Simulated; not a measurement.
## From PBE to G0W0: WSSe/WSSe (bilayer of trigonal-prismatic sheets)

Aim: the quasiparticle gap of WSSe/WSSe (bilayer of trigonal-prismatic sheets), starting from PBE.

Calculated with an electronic-structure code; PBE, then G0W0 on it, plane waves, PAW.

### Step 1. Starting point

The cell holds 6 atoms: 2 W, 2 S and 2 Se. Cell: a = 3.252 Å, b = 3.252 Å, c = 46.200 Å, α = 90.0°, β = 90.0°, γ = 120.0°. Regions: layer 1 (WSSe), 3 atoms (1 W, 1 S and 1 Se); layer 2 (WSSe), 3 atoms (1 W, 1 S and 1 Se). Vacuum lies along c.

The start is a generated structure, not a measured one. At the settings of the band run the largest force is still 0.13 eV/Å. Spin-orbit coupling is left out unless a step names it. The Coulomb interaction is cut off across the vacuum.

### Step 2. Relaxing the structure

The structure is relaxed first.

This step: DFT, PBE-D3(BJ), plane waves, PAW; PAW set soft_1.

File input.yaml:

```yaml
crystal:
  lattice:
    - [3.2525, 0.0, 0.0]
    - [-1.62625, 2.8167476258, 0.0]
    - [0.0, 0.0, 46.2]
  atoms:
    - { symbol: W, position: [0.3333333333, 0.6666666667, 0.4324675325] }
    - { symbol: S, position: [0.6666666667, 0.3333333333, 0.4675324675] }
    - { symbol: Se, position: [0.6666666667, 0.3333333333, 0.3974025974] }
    - { symbol: W, position: [0.6666666667, 0.3333333333, 0.5675324675] }
    - { symbol: S, position: [0.0, 0.0, 0.5324675325] }
    - { symbol: Se, position: [0.0, 0.0, 0.6025974026] }
  periodic: [true, true, false]
kpoints:
  mp_grid: { grid: [9, 9, 1] }
hamiltonian:
  xc: pbe
  dispersion: d3bj
  pseudopotentials: { kind: paw, paw: { folder: soft_1 } }
scf:
  occupations: { method: fermi_dirac, width: 0.02 }
relax:
  f_tol: 0.01
  max_steps: 100
  cell: {}
```

Command:

```sh
dft run input.yaml --threads 4 --pin off --max-ram 17510MiB --backend cpu --events-out ev --progress --plain --runs-dir out
```

Numbers of over 12 decimals in the logs are rounded to 6 here.

What it wrote:

```text
Engine: dft, aarch64-unknown-linux-gnu
Pseudopotentials: kind: paw
Pseudopotential: W, paw, valence charge 14, recommended cutoff 420 eV (normal), soft_1/W.paw
Pseudopotential: S, paw, valence charge 6, recommended cutoff 420 eV (normal), soft_1/S.paw
Pseudopotential: Se, paw, valence charge 16, recommended cutoff 420 eV (normal), soft_1/Se.paw
Functional definition: PBE
  parameter kappa = 0.804
  parameter beta = 0.066725
  exchange = pbe_x(kappa = kappa, mu = beta*pi^2/3)
  correlation = pbe_c(beta = beta)
Crystal: 6 atoms, lattice volume = 423.260 Å³
Basis set: ecut = 420 eV, 8423 PW (Γ), exchange–correlation on 48×48×640 points (8 copies of the dense FFT grid, shifted against one another)
Bands: 44, of which v1, the nominal top of the filled ones, is band 36 counted from 1 (35 counted from 0)
Symmetry: 6 space group operations
Space group: P3m1 (ITA 156), of the structure as read, at distance tolerance 7.5e-5 Å
k-points: 12 of 81 (time reversal used)
Non-local potential: W, projectors of the file, l = 0: 3, l = 1: 2, l = 2: 2, l = 3: 1
Non-local potential: S, projectors of the file, l = 0: 2, l = 1: 2, l = 2: 1
Non-local potential: Se, projectors of the file, l = 0: 2, l = 1: 2, l = 2: 3, l = 3: 1
PAW form: soft (Blöchl's): semilocal exchange-correlation on the pseudo side does not see the compensation charge
PAW one-centre angular grid: W, 590 points (default); XC on 64 Gauss nodes
PAW one-centre angular grid: S, 110 points (default); XC on 64 Gauss nodes
PAW one-centre angular grid: Se, 590 points (default); XC on 64 Gauss nodes
Initial density: superposition of atomic densities (neutral atoms: chi_scale 0, normalization atom)
Initial wavefunctions: pseudopotential atomic-orbital guess
Functional: x = pbe(κ = 0.804, μ = 0.219515), c = pbe(β = 0.066725)
SCF iter   1: F=—  HF=-33520.874703 eV  |F-HF|=—  |Δ(HF+E_count)|=         —  Δρ=2.10e-2  dr2=2.59e0  ethr=3.10e-3  ⟨swp⟩=18.3  Hψ=3754  notcnv=0
preconditioner: auto → Resta (q_TF=auto, 2.031 Å⁻¹)  ε∞=2.5  [insulator: Δε(μ)=1.358 eV  Ē_g=8.714 eV  σ=0.020 eV  W_gap=1.00  n_scr=28 (ndim 8)  ℏωp=10.8 eV  f_vac=0.711  D(μ)=0.00/eV (n_scr^D=0)  ε∞_Penn≈2.5  vacuum switching on, ρ_ref=5.5e-3 e/Å³]
SCF iter   2: F=—  HF=-33520.361092 eV  |F-HF|=—  |Δ(HF+E_count)|=   5.14e-1  Δρ=1.01e-2  dr2=1.33e0  ethr=3.10e-3  ⟨swp⟩=3.6  Hψ=987  notcnv=0  defer=32
SCF iter   3: F=—  HF=-33520.348297 eV  |F-HF|=—  |Δ(HF+E_count)|=   1.28e-2  Δρ=7.56e-3  dr2=1.48e0  ethr=1.85e-3  ⟨swp⟩=4.5  Hψ=970  notcnv=0  defer=34
SCF iter   4: F=—  HF=-33520.203229 eV  |F-HF|=—  |Δ(HF+E_count)|=   1.45e-1  Δρ=2.41e-3  dr2=2.57e-2  ethr=1.85e-3  ⟨swp⟩=3.1  Hψ=784  notcnv=0  defer=32
SCF iter   5: F=—  HF=-33520.212387 eV  |F-HF|=—  |Δ(HF+E_count)|=   9.16e-3  Δρ=1.66e-3  dr2=1.25e-2  ethr=3.56e-5  ⟨swp⟩=3.9  Hψ=1234  notcnv=0  defer=32
SCF iter   6: F=—  HF=-33520.210752 eV  |F-HF|=—  |Δ(HF+E_count)|=   1.64e-3  Δρ=5.22e-4  dr2=1.59e-3  ethr=1.73e-5  ⟨swp⟩=3.7  Hψ=1066  notcnv=0  defer=32
SCF iter   7: F=—  HF=-33520.210835 eV  |F-HF|=—  |Δ(HF+E_count)|=   8.31e-5  Δρ=1.71e-4  dr2=5.21e-4  ethr=2.21e-6  ⟨swp⟩=3.0  Hψ=887  notcnv=0  defer=32
SCF iter   8: F=—  HF=-33520.210826 eV  |F-HF|=—  |Δ(HF+E_count)|=   9.28e-6  Δρ=9.79e-5  dr2=9.31e-5  ethr=7.24e-7  ⟨swp⟩=3.1  Hψ=830  notcnv=0  defer=32
SCF iter   9: F=—  HF=-33520.210728 eV  |F-HF|=—  |Δ(HF+E_count)|=   9.83e-5  Δρ=3.40e-5  dr2=8.71e-6  ethr=1.29e-7  ⟨swp⟩=3.8  Hψ=1065  notcnv=0  defer=32
SCF iter  10: F=—  HF=-33520.210729 eV  |F-HF|=—  |Δ(HF+E_count)|=   8.73e-7  Δρ=9.56e-6  dr2=5.90e-7  ethr=1.21e-8  ⟨swp⟩=3.7  Hψ=1086  notcnv=0  defer=32
SCF iter  11: F=—  HF=-33520.210729 eV  |F-HF|=—  |Δ(HF+E_count)|=   2.98e-7  Δρ=5.48e-6  dr2=4.22e-7  ethr=8.20e-10  ⟨swp⟩=3.2  Hψ=1093  notcnv=0  defer=32
SCF iter  12: F=-33520.210729 eV  HF=-33520.210729 eV  |F-HF|=1.44e-8  |Δ(HF+E_count)|=   3.30e-8  Δρ=1.75e-6  dr2=2.06e-8  ethr=1.39e-10  ⟨swp⟩=5.8  Hψ=2645  notcnv=0
SCF 1 converged in 12 iterations: F = -33520.210729 eV  dr2 = 2.06e-8
  greatest PAW one-centre occupation: 1.000 electrons in one spin orbital (limit 2), on the Se atom at site 5 (counted from 0), in its partial waves of l = 2
relax step   1: F+E_penalty+E_count = -33520.21072901 eV  Δ(F+E_penalty+E_count) = +0.000e0 eV  max|allowed force component| = 2.695e0 eV/Å  Δτ_max = 0.0000 Å  P = -2.501 N/m  Ω = 423.260 Å³  fix = [c, alpha, beta]  reactions: c -0.000 N/m  (12 SCF iters, dr2 threshold 1.00e-7 eV, accepted)
[...]
relax step   2: F+E_penalty+E_count = -33520.37185262 eV  Δ(F+E_penalty+E_count) = -1.611e-1 eV  max|allowed force component| = 1.500e0 eV/Å  Δτ_max = 0.1922 Å  P = +1.447 N/m  Ω = 408.921 Å³  energy of the carried Pulay correction = +1.035e-3 eV  fix = [c, alpha, beta]  reactions: c +0.000 N/m  (9 SCF iters, dr2 threshold 6.00e-7 eV, accepted)
[...]
relax step   3: F+E_penalty+E_count = -33520.46870733 eV  Δ(F+E_penalty+E_count) = -9.685e-2 eV  max|allowed force component| = 1.319e-1 eV/Å  Δτ_max = 0.0651 Å  P = -1.281 N/m  Ω = 418.110 Å³  energy of the carried Pulay correction = +3.676e-4 eV  fix = [c, alpha, beta]  reactions: c -0.000 N/m  (10 SCF iters, dr2 threshold 6.00e-7 eV, accepted)
[...]
relax step   4: F+E_penalty+E_count = -33520.47240405 eV  Δ(F+E_penalty+E_count) = -3.697e-3 eV  max|allowed force component| = 4.797e-2 eV/Å  Δτ_max = 0.0148 Å  P = -0.004 N/m  Ω = 415.392 Å³  energy of the carried Pulay correction = +5.635e-4 eV  fix = [c, alpha, beta]  reactions: c -0.000 N/m  (7 SCF iters, dr2 threshold 6.00e-7 eV, accepted)
[...]
relax step   5: F+E_penalty+E_count = -33520.47252196 eV  Δ(F+E_penalty+E_count) = -1.179e-4 eV  max|allowed force component| = 2.348e-2 eV/Å  Δτ_max = 0.0191 Å  P = -0.103 N/m  Ω = 415.201 Å³  energy of the carried Pulay correction = +5.773e-4 eV  fix = [c, alpha, beta]  reactions: c -0.000 N/m  (9 SCF iters, dr2 threshold 1.44e-7 eV, accepted)
[...]
relax step   6: F+E_penalty+E_count = -33520.47268408 eV  Δ(F+E_penalty+E_count) = -1.621e-4 eV  max|allowed force component| = 4.225e-3 eV/Å  Δτ_max = 0.0091 Å  P = -0.001 N/m  Ω = 415.000 Å³  energy of the carried Pulay correction = +5.918e-4 eV  fix = [c, alpha, beta]  reactions: c -0.000 N/m  (9 SCF iters, dr2 threshold 3.45e-8 eV, accepted)
[...]
relax step   7: F+E_penalty+E_count = -33520.47210466 eV  Δ(F+E_penalty+E_count) = +5.794e-4 eV  max|allowed force component| = 4.102e-3 eV/Å  Δτ_max = 0.0000 Å  P = -0.003 N/m  Ω = 415.000 Å³  fix = [c, alpha, beta]  reactions: c -0.000 N/m  stress off target by 2.83e-3 N/m on what of the cell is left free  SCF on the basis re-selected at this cell (its energy is not comparable with the rows above)  (7 SCF iters)
basis re-selected at this cell: Δ(F+E_penalty+E_count) = +5.794e-4 eV, ΔP = -0.002 N/m vs the last step (what re-selecting the basis moved, of the pressure what is left beyond the Pulay correction that the steps carried, after the strain that the cell walked since its last selection, with what the two solves' SCF thresholds leave and, on support functions, any second-order correction that the steps lacked; it is no m [...]
SCF converged after 7 iterations
Free energy (F): -33520.472105 eV
Harris-Foulkes:  -33520.472105 eV  (|F-HF|=3.64e-11)
Internal energy: -33520.472105 eV  (E = F + TS)
E sigma→0 (E₀):  -33520.472105 eV
Fermi energy:    -3.868728 eV
--- Per-component energies (eV) ---
  E_band       = -2258.218058
  E_kinetic    = 1279.399098
  E_local      = -388985.534075  (includes V_loc(G=0)·N_el)
  E_nonlocal   = -690.134514
  E_hartree    = 193833.957602
  E_xc         = -884.950714
  E_vxc        = -811.115978  (∫ρ·V_xc dr)
  E_paw        = -22632.095359  (= ΣΔE_a)
  E_vpaw       = -718.746641  (= ΣTr[D̂ρ^β])
  E_aug_tail   = -0.000432  (compensation charges beyond the density's cutoff)
  E_ewald      = 184561.201183
  E_disp       = -2.314893  (pairwise vdW)
  E_smearing   = -0.000000  (= −TS)
  E_closure    = -0.000000  (closes the sum)
  Σ components = -33520.472105   (vs F -33520.472105, Δ=0.00e0)
--- Forces (eV/Å), atoms counted from 1 ---
  atom   1  W      0.00000000    -0.00000000     0.00171495
  atom   2  S      0.00000000     0.00000000    -0.00410193
  atom   3  Se    -0.00000000     0.00000000     0.00017180
  atom   4  W      0.00000000    -0.00000000    -0.00193927
  atom   5  S     -0.00000000     0.00000000     0.00399671
  atom   6  Se    -0.00000000     0.00000000     0.00015767
  max |Σ_I F_I| component: 6.39e-8 eV/Å
--- 2D stress c σ (N/m, compression-positive) ---
       -0.002834       0.000000      -0.000000
       -0.000000      -0.002834      -0.000000
       -0.000000      -0.000000      -0.000000
  P = ½ c Tr σ = -0.0028 N/m
--- Relaxed structure (6 steps of the walk, 6 accepted, 1 SCFs on fresh bases) ---
  F+E_penalty+E_count = -33520.47210466 eV   max|allowed force component| = 4.102e-3 eV/Å   (the final SCF, on the basis selected at the relaxed cell)
  cell:  # Å, volume = 415.0001 Å³
    - [3.220608, 0, 0]
    - [-1.610304, 2.789128, 0]
    - [0, 0, 46.2]
  atoms:
    - { symbol: W, position: [0.333333, 0.666667, 0.435578] }
    - { symbol: S, position: [0.666667, 0.333333, 0.468882] }
    - { symbol: Se, position: [0.666667, 0.333333, 0.398384] }
    - { symbol: W, position: [0.666667, 0.333333, 0.564435] }
    - { symbol: S, position: [-2.3017969004703327e-17, -1.2335811382928859e-17, 0.531107] }
    - { symbol: Se, position: [-2.2622217050027552e-17, -1.2335811382928862e-17, 0.601613] }
```

Run time: 41 s. Hardware: 4 threads of Arm Neoverse V1, shared host; peak memory 0.84 GiB.

Relaxation path:

```csv
step,energy less that of the first step (eV),largest force component (eV/Å),volume (Å³)
1,0.0000,2.6947,423.26
2,-0.1611,1.4997,408.92
3,-0.2580,0.1319,418.11
4,-0.2617,0.0480,415.39
5,-0.2618,0.0235,415.20
6,-0.2620,0.0042,415.00
7*,-0.2614,0.0041,415.00
```

Relaxation steps marked * repeat the geometry before them on a plane-wave basis chosen anew for their cell, so energy and pressure can jump there.

Forces are held to the 6 operations that the run works with; a distortion that breaks them can't arise in this run.

```csv
cell as run,before,after,change
a (Å),3.252,3.221,-1.0 %
b (Å),3.252,3.221,-1.0 %
```

The atoms that moved most (Å, along periodic axes as changes of fractional coordinates times the final cell, across vacuum about the mean position):

```csv
atom,dx,dy,dz,length
W1,0.000,0.000,0.144,0.144
W4,0.000,0.000,-0.143,0.143
S5,0.000,0.000,-0.063,0.063
S2,0.000,0.000,0.062,0.062
Se6,0.000,0.000,-0.045,0.045
Se3,0.000,0.000,0.045,0.045
```

Final coordinates:

```xyz
6
Lattice="3.2206 0.0000 0.0000 -1.6103 2.7891 0.0000 0.0000 0.0000 46.2000" Properties=species:S:1:pos:R:3
W     0.0000    1.8594   20.1237
S     1.6103    0.9297   21.6624
Se    1.6103    0.9297   18.4054
W     1.6103    0.9297   26.0769
S     0.0000    0.0000   24.5371
Se    0.0000    0.0000   27.7945
```

### Step 3. Bands along the symmetry lines

Levels along a band path and on the mesh show where this functional puts the band edges.

This step: DFT, PBE, plane waves, PAW; PAW set soft_1.

The cell differs from the one that the last finished run ended in (c 46.200 → 42.000 Å).

File input.yaml:

```yaml
crystal:
  lattice:
    - [3.2206075182, 0.0, 0.0]
    - [-1.6103037591, 2.7891279264, 0.0]
    - [0.0, 0.0, 42.0]
  atoms:
    - { symbol: W, position: [0.3333333333, 0.6666666667, 0.4291374954] }
    - { symbol: S, position: [0.6666666667, 0.3333333333, 0.4657719506] }
    - { symbol: Se, position: [0.6666666667, 0.3333333333, 0.3882239616] }
    - { symbol: W, position: [0.6666666667, 0.3333333333, 0.5708793871] }
    - { symbol: S, position: [0.0, 0.0, 0.5342191129] }
    - { symbol: Se, position: [0.0, 0.0, 0.6117760384] }
  periodic: [true, true, false]
kpoints:
  mp_grid: { grid: [9, 9, 1] }
  band_path:
    path:
      - [0, 0, 0]
      - [0.5, 0, 0]
      - [0.3333333333333, 0.3333333333333, 0]
      - [0, 0, 0]
    npoints: 10
hamiltonian:
  xc: pbe
  pseudopotentials: { kind: paw, paw: { folder: soft_1 } }
scf:
  occupations: { method: fermi_dirac, width: 0.02 }
  n_extra_bands: 6
output:
  eigenvalues: true
  forces: true
  stress: true
  write_density: true
  write_potential: true
  elf: true
  volumetric_format: npy
```

What it wrote:

```text
[...]
Crystal: 6 atoms, lattice volume = 377.273 Å³
Basis set: ecut = 420 eV, 7485 PW (Γ), exchange–correlation on 48×48×576 points (8 copies of the dense FFT grid, shifted against one another)
Bands: 42, of which v1, the nominal top of the filled ones, is band 36 counted from 1 (35 counted from 0)
Symmetry: 6 space group operations
[...]
k-points: 12 of 81 (time reversal used)
[...]
SCF iter   1: F=—  HF=-33518.885006 eV  |F-HF|=—  |Δ(HF+E_count)|=         —  Δρ=2.21e-2  dr2=3.00e0  ethr=3.10e-3  ⟨swp⟩=15.1  Hψ=3264  notcnv=0
[...]
SCF iter  12: F=-33518.157210 eV  HF=-33518.157210 eV  |F-HF|=1.73e-8  |Δ(HF+E_count)|=   5.96e-8  Δρ=3.70e-6  dr2=7.43e-8  ethr=1.39e-10  ⟨swp⟩=26.8  Hψ=5872  notcnv=0
SCF 1 converged in 12 iterations: F = -33518.157210 eV  dr2 = 7.43e-8
[...]
NSCF: frozen V_eff on 31 k-points
WARN: The input density's exchange-correlation potential varies sharply where the density is thin. Do not read a vacuum level from v_tot or v_xc, or from such a field of the output density. On a cell that repeats whose density bears no net charge and no dipole along the vacuum's axis use v_es (v_loc + v_h of the components); under efield.dipole_correction with no amplitude use v_es + v_field, which holds any external [...]
SCF converged after 12 iterations
Free energy (F): -33518.157210 eV
[...]
Internal energy: -33518.157210 eV  (E = F + TS)
E sigma→0 (E₀):  -33518.157210 eV
Fermi energy:    -3.869204 eV
[...]
--- Forces (eV/Å), atoms counted from 1 ---
  atom   1  W      0.00000000     0.00000000    -0.08307681
  atom   2  S      0.00000000     0.00000000    -0.02260626
  atom   3  Se    -0.00000000    -0.00000000    -0.12677748
  atom   4  W      0.00000000     0.00000000     0.08190759
  atom   5  S      0.00000000    -0.00000000     0.02336877
  atom   6  Se     0.00000000    -0.00000000     0.12716991
  max |Σ_I F_I| component: 1.43e-5 eV/Å
--- 2D stress c σ (N/m, compression-positive) ---
        4.278605       0.000000       0.000000
       -0.000000       4.278605       0.000000
        0.000000       0.000000       0.000000
  P = ½ c Tr σ = 4.2786 N/m
--- Band table (eV; the first three rows and the last of 12) ---
  k-point 0: bands = [... 32 lower, -6.2037, -6.2037, -5.4939, -4.3976, -2.1568, -2.1568, -2.0008, -2.0008, ... 2 higher]
  k-point 1: bands = [... 32 lower, -6.3783, -6.2626, -5.5088, -4.7464, -2.5095, -2.4094, -2.2273, -2.1802, ... 2 higher]
  k-point 2: bands = [... 32 lower, -6.6092, -6.5420, -5.8213, -5.5705, -3.1094, -2.8213, -2.5190, -2.3475, ... 2 higher]
  k-point 11: bands = [... 32 lower, -7.4868, -7.3251, -5.0785, -4.9811, -3.2632, -3.1772, -2.0626, -1.9862, ... 2 higher]
```

Wall time 15 s (4 threads); peak memory 0.89 GiB.

Reading the cycles: dr2 is the Hartree energy of the density residual (eV), the measure of convergence; HF is the Harris–Foulkes estimate of the energy, which meets the free energy F at convergence.

Numbers from this step:

```
filled bands                    : 36
gap                             : 1.024 eV
valence top at                  : Γ
conduction bottom at            : k = (0.167, 0.167, 0.000)
least direct gap                : 1.718 eV
cell height                     : 42 Å
thickness between outer atoms   : 9.389 Å
ionisation potential (top face) : 4.352 eV
electron affinity (top face)    : 3.328 eV
```

Over mesh and path the gap is 1.024 eV, from k = Γ to k = (0.167, 0.167, 0.000). The least direct gap found is 1.718 eV, at k = (0.333, 0.333, 0.000). On the 9×9×1 mesh alone the same run gives 1.107 eV, so that mesh misses an edge of PBE: 1.107 − 1.024 = +0.083 eV. The program's warnings for this run: xc potential rough in thin density.

Electronic bands along the path, in eV, zero at the top of the highest nominally filled band:

```csv
point,band 33,band 34,band 35,band 36,band 37,band 38,band 39,band 40
Γ,-1.81,-1.81,-1.10,0.00,2.24,2.24,2.40,2.40
halfway,-2.23,-2.14,-1.57,-1.36,1.28,1.59,1.82,1.99
M,-1.67,-1.65,-1.53,-1.49,2.07,2.16,2.33,2.46
halfway,-2.89,-2.73,-1.06,-0.92,1.75,1.83,2.60,2.72
K,-3.09,-2.93,-0.68,-0.58,1.13,1.22,2.33,2.41
halfway,-2.14,-2.00,-1.40,-1.31,1.02,1.32,1.94,2.03
Γ,-1.81,-1.81,-1.10,0.00,2.24,2.24,2.40,2.40
```

Valence density in the ca plane at fractional y = 0.333, with atoms of S and Se and W within 0.2 Å of it. It is the smooth field of the valence electrons, not physical close to the nuclei.

Values in e/Å³, 5 rows by 16 columns, each cell a mean:
```
0.6 0.4 0.9 0.6 0.1 0.2 1.0 2.4 0.4 0.2 0.0 0.0 0.0 0.0 0.0 0.0
1.3 0.3 0.8 0.8 0.1 0.1 2.3 5.0 0.5 0.1 0.0 0.0 0.0 0.0 0.0 0.0
0.6 0.4 0.9 0.6 0.1 0.2 1.1 2.6 0.4 0.1 0.0 0.0 0.0 0.0 0.0 0.0
0.4 0.6 0.3 0.1 0.1 0.4 0.4 0.3 0.5 0.3 0.0 0.0 0.0 0.0 0.0 0.0
0.4 0.6 0.3 0.1 0.1 0.4 0.4 0.3 0.5 0.4 0.0 0.0 0.0 0.0 0.0 0.0
```
Columns run along c (16.0 Å, from fractional 0.40 to 0.78 of the cell), rows up along a (3.2 Å). Atoms in or near the plane, at fractional coordinates: S at (0.47, 0.67), W at (0.57, 0.67).

ELF in the ca plane at fractional y = 0.333, with atoms of S and Se and W within 0.2 Å of it. It is the smooth field of the valence electrons, not physical close to the nuclei.

Values, 5 rows by 16 columns, each cell a mean:
```
0.00 0.00 0.00 0.00 0.03 0.40 0.81 0.66 0.47 0.40 0.71 0.74 0.13 0.40 0.41 0.46
0.00 0.00 0.00 0.00 0.07 0.59 0.85 0.28 0.47 0.45 0.22 0.85 0.12 0.17 0.50 0.49
0.00 0.00 0.00 0.00 0.03 0.41 0.81 0.65 0.47 0.40 0.70 0.75 0.12 0.37 0.42 0.47
0.00 0.00 0.00 0.00 0.00 0.06 0.30 0.45 0.26 0.26 0.42 0.21 0.35 0.72 0.41 0.33
0.00 0.00 0.00 0.00 0.00 0.05 0.27 0.43 0.25 0.25 0.40 0.19 0.36 0.72 0.41 0.33
```
Columns run along c (16.0 Å, from fractional 0.22 to 0.60 of the cell), rows up along a (3.2 Å). Atoms in or near the plane, at fractional coordinates: S at (0.47, 0.67), Se at (0.39, 0.67), W at (0.57, 0.67).

(Continued in part 2 of 2.)

[Paths, hosts, dates, memory and timing lines, banners, echoed tables and standing remarks are left out of the program output.]

[Logs are printed without paths, hosts, clocks, repeated set-up lines and the standing remarks that a program may print on its own settings, such as how far it seeks lower states.]

[Runs of the session that timed out or met a known fault of the program may be left out.]

[Cells called generated may have been cut or substituted from an entry of the Crystallography Open Database or the Materials Project.]

[Hosts, paths, dates, database ids (printed as entryN), source tags and the programs' standing remarks are cut or masked in the printed files.]
